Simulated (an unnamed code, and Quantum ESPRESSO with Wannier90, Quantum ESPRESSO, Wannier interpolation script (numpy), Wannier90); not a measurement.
## 2H MnS2 monolayer: Hall conductivities by two programs

Aim: run one cell of 2H MnS2 monolayer through two programs and see how far the Hall conductivities agree.

Main program and level: unnamed code, and Quantum ESPRESSO with Wannier90; PBE, plane waves, spinors with spin–orbit coupling; Wannier interpolation.

This is a report of a sequence of runs, with most program output left out.

### Step 1. Set-up

The cell holds 3 atoms: 1 Mn and 2 S. Cell: a = 3.109 Å, b = 3.109 Å, c = 16.160 Å, α = 90.0°, β = 90.0°, γ = 120.0°. own sheet built from covalent radii, 13 A of vacuum; start for a relaxation. Vacuum lies along c.

 

### Step 2. Coarse relaxation

The built sheet is only a guess, so atoms and in-plane cell are relaxed first, cheaply: no spin–orbit coupling and a coarse mesh. The height of the cell is held.

input.yaml reads:

```yaml
crystal:
  lattice:
    - [3.10856, 0.0, 0.0]
    - [-1.55428, 2.692092, 0.0]
    - [0.0, 0.0, 16.16]
  atoms:
    - { symbol: Mn, position: [0.0, 0.0, 0.5], spin: 4.0 }
    - { symbol: S, position: [0.33333333, 0.66666667, 0.59777989] }
    - { symbol: S, position: [0.33333333, 0.66666667, 0.40222011] }
magnetization:
  spin_polarized: true
kpoints:
  mp_grid: { grid: [6, 6, 1] }
scf:
  occupations: { method: fermi_dirac, width: 0.05 }
  max_iter: 100
  lower_state_search: "off"
hamiltonian:
  xc: pbe
  pseudopotentials: { kind: paw, paw: { folder: soft_1 } }
relax:
  adjacent_minimum: "off"
  f_tol: 0.05
  max_steps: 40
  cell: { fix: [c, alpha, beta] }
```

The run is started by

```
dft run input.yaml --threads 4 --pin off --max-ram 10240MiB --backend cpu --events-out ev --progress --plain --runs-dir out
```

The job ended after 6.3 s (4 threads of Arm Neoverse V1, shared host; peak memory 0.33 GiB; 23 s of CPU time).

The steps of the relaxation:

```tsv
step	energy less that of the first step (eV)	largest force component (eV/Å)	pressure (GPa)	volume (Å³)
1	0.0000	1.9720	-4.54	135.24
2	-0.3373	0.3445	-1.54	137.97
3	-0.3669	0.1156	0.23	132.92
4	-0.3678	0.0167	-0.03	132.85
5*	-0.3670	0.0161	-0.02	132.85
```

Relaxation steps marked * repeat the geometry before them on a plane-wave basis chosen anew for their cell, so energy and pressure can jump there.

Forces are held to the 12 operations that the run works with; a distortion that breaks them can't arise in this run.

```tsv
cell as run	before	after	change
a (Å)	3.109	3.081	-0.9 %
b (Å)	3.109	3.081	-0.9 %
```

The atoms that moved most (Å, along periodic axes as changes of fractional coordinates times the final cell, across vacuum about the mean position):

```tsv
atom	dx	dy	dz	length
S3	0.000	0.000	0.156	0.156
S2	0.000	0.000	-0.156	0.156
```

Final coordinates:

```cif
data_structure
_symmetry_space_group_name_H-M 'P 1'
_symmetry_Int_Tables_number 1
_cell_length_a 3.0810
_cell_length_b 3.0810
_cell_length_c 16.1600
_cell_angle_alpha 90.000
_cell_angle_beta 90.000
_cell_angle_gamma 120.000
_cell_volume 132.85
loop_
_atom_site_label
_atom_site_type_symbol
_atom_site_fract_x
_atom_site_fract_y
_atom_site_fract_z
_atom_site_occupancy
Mn1 Mn 0.00000 0.00000 0.50000 1
S2 S 0.33333 0.66667 0.58810 1
S3 S 0.33333 0.66667 0.41190 1
```

### Step 3. Relaxation

A finer mesh and a tighter force limit finish the relaxation; a new start also renews the basis for the changed cell.

input.yaml, the sections that differ from step 2:

```yaml
crystal:
  lattice:
    - [3.0809786497, 0.0, 0.0]
    - [-1.5404893249, 2.6682057792, 0.0]
    - [0.0, 0.0, 16.16]
  atoms:
    - { symbol: Mn, position: [0.0, 0.0, 0.5], spin: 4.0 }
    - { symbol: S, position: [0.3333333333, 0.6666666667, 0.5881029667] }
    - { symbol: S, position: [0.3333333333, 0.6666666667, 0.4118970333] }
kpoints:
  mp_grid: { grid: [9, 9, 1] }
relax:
  adjacent_minimum: "off"
  f_tol: 0.01
  max_steps: 60
  cell: { fix: [c, alpha, beta] }
# magnetization, scf, hamiltonian: as in step 2
```

Run time: 5.9 s. Hardware: 4 threads; peak memory 0.36 GiB.

Little changed from the start: no atom moved by 0.005 Å and no cell edge by 0.1 %.

The relaxations use PAW potentials, the runs below norm-conserving ones.

### Step 4. SCF on spinors, the unnamed code

Without spin–orbit coupling the anomalous Hall conductivity of a collinear magnet vanishes, so the run uses two-component states. It also sets the energy scale for the windows of the Wannier step. With the coupling on, the direction of the moments lowers the symmetry and decides which components may be finite. A path through the zone is solved too, as a test for the model.

Starting order: parallel moments, majority spin along (0.00, 0.00, 1.00).

input.yaml reads:

```yaml
crystal:
  lattice:
    - [3.0831626029, 0.0, 0.0]
    - [-1.5415813015, 2.6700971381, 0.0]
    - [0.0, 0.0, 16.16]
  atoms:
    - { symbol: Mn, position: [0.0, 0.0, 0.5], spin: 4.0, spin_axis: [0.0, 0.0, 1.0] }
    - { symbol: S, position: [0.3333333333, 0.6666666667, 0.5879092054] }
    - { symbol: S, position: [0.3333333333, 0.6666666667, 0.4120907946] }
kpoints:
  mp_grid: { grid: [8, 8, 1] }
  band_path:
    path:
      - [0.0, 0.0, 0.0]
      - [0.5, 0.0, 0.0]
      - [0.3333333333, 0.3333333333, 0.0]
      - [0.0, 0.0, 0.0]
    npoints: 15
scf:
  occupations: { method: fermi_dirac, width: 0.05 }
  n_extra_bands: 11
  max_iter: 120
  lower_state_search: "off"
hamiltonian:
  xc: pbe
  pseudopotentials: { kind: nc_fr }
magnetization:
  noncollinear: true
  spin_orbit: true
basis:
  ecutwfc: 1040.0
output:
  write_bands: true
  eigenvalues: true
checkpoint:
  write: ck
```

Wall time 84 s (4 threads); peak memory 1.7 GiB.

Numbers from this step:

- Fermi energy: 0.2737 eV
- magnetization: 1.001 μB

The largest moment ends at 1.1 μB, far under the largest typed one.

The cutoff lies under the one recommended for these potentials, to save time; total energies need not be converged at it.

### Step 5. Topological invariants

The run restarts from the converged density, follows the filled states over planes of the zone, and reads parities where the symmetry of the state allows it.

input.yaml, the sections that differ from step 4:

```yaml
kpoints:
  mp_grid: { grid: [8, 8, 1] }
checkpoint:
  read: ck
output:
  topological_invariants: true
# crystal, scf, hamiltonian, magnetization, basis: as in step 4
```

Elapsed: 93 s, on 4 threads; peak memory 1.6 GiB.

Planes of the zone:

```tsv
normal	place	result
b3	centre	bands touch or are unresolved
```

The lowest 27 bands and the next ones touch, or come too close for this mesh to tell, so no index of the whole zone is read.

### Step 6. Wannier functions

The dense sums are done on a tight-binding model made from this coarse mesh. The frozen window covers the Fermi energy, where the model has to be best; the outer window reaches high to give the trial orbitals states to project on.

Trial orbitals: Mn 4s, Mn 3d, S 3s and S 3p (28 spinor functions). The windows are counted from the Fermi energy of the run before: outer to 11.5 eV above it, frozen to 3.0 eV.

input.yaml, the sections that differ from step 5:

```yaml
checkpoint:
  read: ck
  post_process_only: true
output:
  wannier:
    kmesh: [5, 5, 1]
    projections:
      - { species: Mn, l: s, shell: 4 }
      - { species: Mn, l: d, shell: 3 }
      - { species: S, l: s, shell: 3 }
      - { species: S, l: p, shell: 3 }
    seedname: w
    disentanglement:
      window: [-15.31, 11.77]
      frozen_window: [-15.31, 3.27]
      conv_tol: 1.0e-07
      mix: 1.0
    minimise: true
    stability_check: false
    conv_tol: 1.0e-05
    max_iter: 1500
    write_tb: true
    ahc: { kmesh: [20, 20, 1], sigma_tolerance_s_per_cm: 25.0 }
# crystal, kpoints, scf, hamiltonian, magnetization, basis: as in step 5
```

Run time: 63 s. Hardware: 4 threads; peak memory 1.3 GiB.

This step gave:

```
gauge-invariant spread      : 25.56 Å²
total spread                : 30.42 Å²
line searches of the spread : 433
subspace iterations         : 74
```

The run warns that some states missed the solver's threshold; the test on the path below shows whether that reached the model.

### Step 7. Sums over the zone

The Berry curvature peaks sharply where spin–orbit coupling splits states near the Fermi energy, so the sum is repeated on finer meshes, and a temperature smooths the occupation step.

A script picks the subspace from the projections, lowers the spread by a short descent, and takes spin and orbital operators from the orthonormalised projections. Pairs of states closer than 0.02 eV are damped in the spin and orbital sums (the key broadening serves the optics alone). Meshes are rounded to multiples of the Wannier mesh, and the results are averaged over the point group, which imposes its zeros and equalities. The tops of the windows are set anew from the energies on the Wannier mesh. The cell holds 16.2 Å along the normal, vacuum included. Logs give S/cm of that cell; tables and results give the sheet's conductance, and components with a current or field along the normal have no meaning. The axis is that of the majority spin, which the programs print as a positive magnetization.

berry.in reads:

```
seed = w
model = projections
fermi_energy = 0.27370
temperature = 100
threads = 4
electrons = 19
moments = -0.000 -0.000 1.102  -0.000 0.000 -0.035  0.000 0.000 -0.035
meshes = 60 60 1  130 130 1  195 195 1
reduce_mesh = true
outer_window = -15.31 11.51
frozen_window = -15.31 3.27
subspace_iterations = 15
spread_steps = 150
start = atomic
broadening = 0.1
plane = -0.5 -0.5 -0.0  1 0 0  0 1 0
plane_points = 61
node_window = 0.2
node_mesh = 14
tight_binding_limit = true
bands_file = bands.tsv
path = 0 0 0  0.5 -0 0  0.33333333 0.33333333 0  0 0 0
check_window = 1.5
```

The run is started by

```
python berry.py berry.in
```

Elapsed: 11 s, on 4 threads; peak memory 0.14 GiB.

Counting electrons on the dense mesh moves the Fermi energy by +35 meV from the typed one; the mesh and smearing of the self-consistent run and the miss of the model all enter. All sums of the script use the moved value.

The model follows the run's bands within 1.5 eV of the Fermi energy to 39 meV r.m.s. and 186 meV at worst, inside the 50 and 400 meV that were set as limits.

On the meshes from coarse to fine the Hall conductance at 100 K reads -1.308, -1.459 and -1.482 e²/h. The last step changes it by about 2 %.

On the meshes from coarse to fine the spin Hall component z:xy at 100 K reads 0.532, 0.628 and 0.635 (hbar/e) e²/h. The last step changes it by about 1 %.

T = 100 K, mesh [195, 195, 1]. The anomalous Hall conductivity, xy by shift of the Fermi energy, zero at the neutral filling:

```tsv
shift of the Fermi energy (eV)	anomalous Hall conductivity, xy (e²/h)
-1.50	0.015
-1.35	0
-1.20	0.003
-1.05	-0.047
-0.95	-0.046
-0.80	-0.058
-0.65	-0.065
-0.50	-0.017
-0.35	0.456
-0.20	0.184
-0.05	-0.852
0.00	-1.48
0.05	-0.684
0.20	-0.151
0.35	-0.055
0.50	-0.056
0.65	0.013
0.80	-0.073
0.95	0.093
1.05	1.27
1.20	1.08
1.35	-0.01
1.50	-0.269
```

T = 100 K, mesh [195, 195, 1]. The spin Hall conductivity, z:xy by shift of the Fermi energy, zero at the neutral filling:

```tsv
shift of the Fermi energy (eV)	spin Hall conductivity, z:xy ((hbar/e) e²/h)
-1.50	-0.007
-1.35	0.012
-1.20	0.013
-1.05	-0.012
-0.95	-0.03
-0.80	-0.039
-0.65	-0.03
-0.50	-0.045
-0.35	-0.309
-0.20	-0.078
-0.05	0.385
0.00	0.635
0.05	0.322
0.20	0.086
0.35	0.043
0.50	0.017
0.65	0.037
0.80	-0.219
0.95	0.191
1.05	1.03
1.20	0.318
1.35	0.203
1.50	0.161
```

### Step 8. SCF on spinors, Quantum ESPRESSO

The second program starts from the same cell and the same pattern of moments (typed as fractions of the valence charge, somewhat larger).

Starting order: parallel moments, majority spin along (0.00, 0.00, 1.00).

scf.in reads:

```
&control
  calculation = 'scf', prefix = 'w', outdir = './tmp', pseudo_dir = './pseudo'
/
&system
  ibrav = 0, nat = 3, ntyp = 2
  ecutwfc = 82
  occupations = 'smearing', smearing = 'fd', degauss = 0.003675
  nbnd = 39
  noncolin = .true., lspinorb = .true.
  starting_magnetization(1) = 0.400, angle1(1) = 0.0000, angle2(1) = 0.0000
/
&electrons
  conv_thr = 1e-09, mixing_beta = 0.4, mixing_mode = 'plain', electron_maxstep = 100
/
CELL_PARAMETERS angstrom
 3.08316260 0.00000000 0.00000000
 -1.54158130 2.67009714 0.00000000
 0.00000000 0.00000000 16.16000000
ATOMIC_SPECIES
 Mn 1.0 Mn.upf
 S 1.0 S.upf
ATOMIC_POSITIONS crystal
 Mn 0.00000000 -0.00000000 0.50000000
 S 0.33333333 0.66666667 0.58790921
 S 0.33333333 0.66666667 0.41209079
K_POINTS automatic
 8 8 1 0 0 0
```

The run is started by

```
OMP_NUM_THREADS=1 mpirun -n 4 pw.x -nk 4 -in scf.in > scf.out
```

Numbers from this step:

- Fermi energy: 0.2737 eV
- magnetization: 0, 0, 1 μB
- absolute magnetization: 1.41 μB

The largest moment ends at 1.1 μB, far under the largest typed one.

### Step 9. States on the Wannier mesh

This interface needs every point of a uniform mesh, without symmetry, and many empty states for the outer window.

nscf.in reads:

```
&control
  calculation = 'nscf', prefix = 'w', outdir = './tmp', pseudo_dir = './pseudo', verbosity = 'low'
/
&system
  ibrav = 0, nat = 3, ntyp = 2
  ecutwfc = 82
  occupations = 'smearing', smearing = 'fd', degauss = 0.003675
  nbnd = 102
  noncolin = .true., lspinorb = .true.
  starting_magnetization(1) = 0.400, angle1(1) = 0.0000, angle2(1) = 0.0000
  nosym = .true., noinv = .true.
/
&electrons
  conv_thr = 1e-09, mixing_beta = 0.4, mixing_mode = 'plain', electron_maxstep = 100, diago_full_acc = .true.
/
CELL_PARAMETERS angstrom
 3.08316260 0.00000000 0.00000000
 -1.54158130 2.67009714 0.00000000
 0.00000000 0.00000000 16.16000000
ATOMIC_SPECIES
 Mn 1.0 Mn.upf
 S 1.0 S.upf
ATOMIC_POSITIONS crystal
 Mn 0.00000000 -0.00000000 0.50000000
 S 0.33333333 0.66666667 0.58790921
 S 0.33333333 0.66666667 0.41209079
K_POINTS crystal
25
 0.0000000000 0.0000000000 0.0000000000 0.04000000
 0.0000000000 0.2000000000 0.0000000000 0.04000000
 0.0000000000 0.4000000000 0.0000000000 0.04000000
 ... (the rest of the uniform mesh)
```

The run is started by

```
OMP_NUM_THREADS=1 mpirun -n 4 pw.x -nk 4 -in nscf.in > nscf.out
```

### Step 10. The interface to Wannier90

Overlaps between neighbouring points give spreads and the position operator; the spin matrices serve the spin current.

pw2wan.in reads:

```
&inputpp
  outdir = './tmp', prefix = 'w', seedname = 'w'
  write_mmn = .true., write_amn = .true., write_spn = .true., spn_formatted = .true.
/
```

The run is started by

```
OMP_NUM_THREADS=1 mpirun -n 4 pw2wannier90.x -in pw2wan.in > pw2wannier90.out
```

(Continued in part 2 of 2.)

[Logs and program files are shortened in this print: banners, set-up blocks, solver, clock and traceback lines can be left out without a mark of their own.]

[Logs are printed without paths, hosts, clocks, repeated set-up lines and the standing remarks that a program may print on its own settings, such as how far it seeks lower states.]

[Hosts, paths, dates, database ids (printed as entryN), source tags and the programs' standing remarks are cut or masked in the printed files.]

[Where a cell is said to come from a database of computed structures, the database is the Materials Project.]

[Lattice constants of own cells that a recipe calls measured were typed without a cited source.]

[This study's Quantum ESPRESSO runs used version 7.5.]
